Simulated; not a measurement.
```cif
data_zngageh
_symmetry_space_group_name_H-M 'P3m1'
_symmetry_Int_Tables_number 156
_cell_length_a 3.9621
_cell_length_b 3.9621
_cell_length_c 5.2003
_cell_angle_alpha 90.000
_cell_angle_beta 90.000
_cell_angle_gamma 120.000
_cell_volume 70.70
loop_
_atom_site_label
_atom_site_type_symbol
_atom_site_symmetry_multiplicity
_atom_site_Wyckoff_symbol
_atom_site_fract_x
_atom_site_fract_y
_atom_site_fract_z
_atom_site_occupancy
Ge1 Ge 1 c 0.66667 0.33333 0.34514 1
Ga1 Ga 1 a 0.00000 0.00000 0.56909 1
Zn1 Zn 1 b 0.33333 0.66667 0.10750 1
H1 H 1 a 0.00000 0.00000 0.88137 1
_calc_subject 'A hypothetical structure for ZnGaGeH'
_calc_method 'DFT, PBE, plane-wave PAW, files of the set soft_1, scalar-relativistic, no spin, cell and ions relaxed at zero pressure; PAW set soft_1 (and 1 further level or step)'
_calc_program 'unnamed code'
_calc_settings_of_one_run 'cutoff 420 eV, 8×8×6 k-mesh, Fermi-Dirac occupations, smearing width 0.05 eV, PAW set soft 1'
_calc_cost '2 runs, 30 s in all on 4 threads of Intel Xeon Platinum 8375C at 2.90GHz (Ice Lake), shared host (the runs of this entry)'
_calc_notes 'Bands cross the Fermi level, so it is a metal or semimetal at this level.'
_calc_space_group_relaxed 'P3m1'
_calc_conventional_cell 'a = 3.962, b = 3.962, c = 5.200 Å; α = 90.0°, β = 90.0°, γ = 120.0°'
_calc_volume_per_atom '17.67 Å³ (guess 12.71)'
```

[Logs are printed without paths, hosts, clocks, repeated set-up lines and the standing remarks that a program may print on its own settings, such as how far it seeks lower states.]

[Hosts, paths, dates, database ids (printed as entryN), source tags and the programs' standing remarks are cut or masked in the printed files.]
